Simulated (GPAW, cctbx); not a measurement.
## Reading charge transfer from structure factors

Zn2Cr2Ga, P-3m1 (no. 164), a = 4.2491 Å, b = 4.2491 Å, c = 5.3482 Å, α = 90.00°, β = 90.00°, γ = 120.00°.

| atom | mult. | x | y | z |
| --- | --- | --- | --- | --- |
| Ga1 | 1 | 0 | 0 | 0 |
| Zn1 | 2 | 2/3 | 1/3 | 0.8223 |
| Cr1 | 2 | 2/3 | 1/3 | 0.3320 |

The start was made by putting kin elements into a known structure type; the compound need not exist, or be stable, in this form.

Absolute values of the static structure factors of the conventional cell from DFT (PBE, GPAW) against free spherical atoms, in electrons:

| hkl | d (Å) | free atoms | crystal |
| --- | --- | --- | --- |
| 001 | 5.348 | 32.00 | 32.02 |
| 100 | 3.680 | 19.75 | 19.64 |
| 101 | 3.032 | 14.03 | 13.89 |
| 1 0 -1 | 3.032 | 35.10 | 35.20 |
| 002 | 2.674 | 24.16 | 24.02 |
| 102 | 2.163 | 10.10 | 9.80 |
| 1 0 -2 | 2.163 | 103.60 | 102.95 |
| 110 | 2.124 | 103.32 | 102.74 |
| 111 | 1.974 | 26.36 | 26.25 |
| 200 | 1.840 | 15.02 | 14.83 |

**Question.** Which way does charge move, and which reflections show it best?

Project each element's phase sum on the total phase. |F| rises if density moves to atoms that scatter in phase and falls if it moves to atoms that scatter against it; the rule is for low angles, since changes of shape take over beyond. Where all elements are in phase the terms compete, and the compactness of the donor's and the acceptor's density matters too.

| hkl | Ga in phase | Zn in phase | Cr in phase | change (e) | (%) |
| --- | --- | --- | --- | --- | --- |
| 001 | +1.0 | +0.9 | -1.0 | +0.01 | 0.0 |
| 100 | -1.0 | +1.0 | +1.0 | -0.11 | -0.6 |
| 101 | +1.0 | -2.0 | +2.0 | -0.14 | -1.0 |
| 1 0 -1 | +1.0 | +1.1 | -1.0 | +0.10 | +0.3 |
| 002 | -1.0 | +1.2 | +1.0 | -0.14 | -0.6 |
| 102 | -1.0 | +0.8 | +1.0 | -0.31 | -3.0 |
| 1 0 -2 | +1.0 | +2.0 | +2.0 | -0.66 | -0.6 |
| 110 | +1.0 | +2.0 | +2.0 | -0.58 | -0.6 |

Low-angle reflections that set elements apart and change by more than 0.05 e: 100, 101, 1 0 -1, 002 and 102 (001 hardly moves and tells little). The signs fit a gain of density on Ga and Zn and a loss on Cr. The best witness is 102, -3.0 %, where Ga enters with -1.0. The real-space density agrees: Voronoi charges Ga -0.06, Zn -0.06, Cr +0.09 e. The shortest bond, Zn–Cr, has Δρ = +0.04 e/Å³ at its midpoint, with no localised bond charge. Limits: a ferromagnetic start is the only order tried, and the real ground state may be antiferromagnetic or insulating.

Run times and hardware (Zn2Cr2Ga), on shared hosts:

| program | run | level | atoms | k-mesh | cutoff | hardware | wall time |
| --- | --- | --- | --- | --- | --- | --- | --- |
| GPAW | relaxation | PBE, spin-polarised | 5 | 5×5×4 | 570 eV | 4 MPI ranks of Intel Xeon Platinum 8488C (Sapphire Rapids) | 2.8 min |
| GPAW | SCF and density | PBE, spin-polarised | 5 | 6×6×5 | 450 eV | 4 MPI ranks of Intel Xeon Platinum 8488C (Sapphire Rapids) | 23 s |
| cctbx | structure factors | – | – | – | – | 1 thread of Intel Xeon Platinum 8488C (Sapphire Rapids) | 0.25 s |

Each time is that of one step. Some steps read the files of earlier runs, which need not all be listed here.
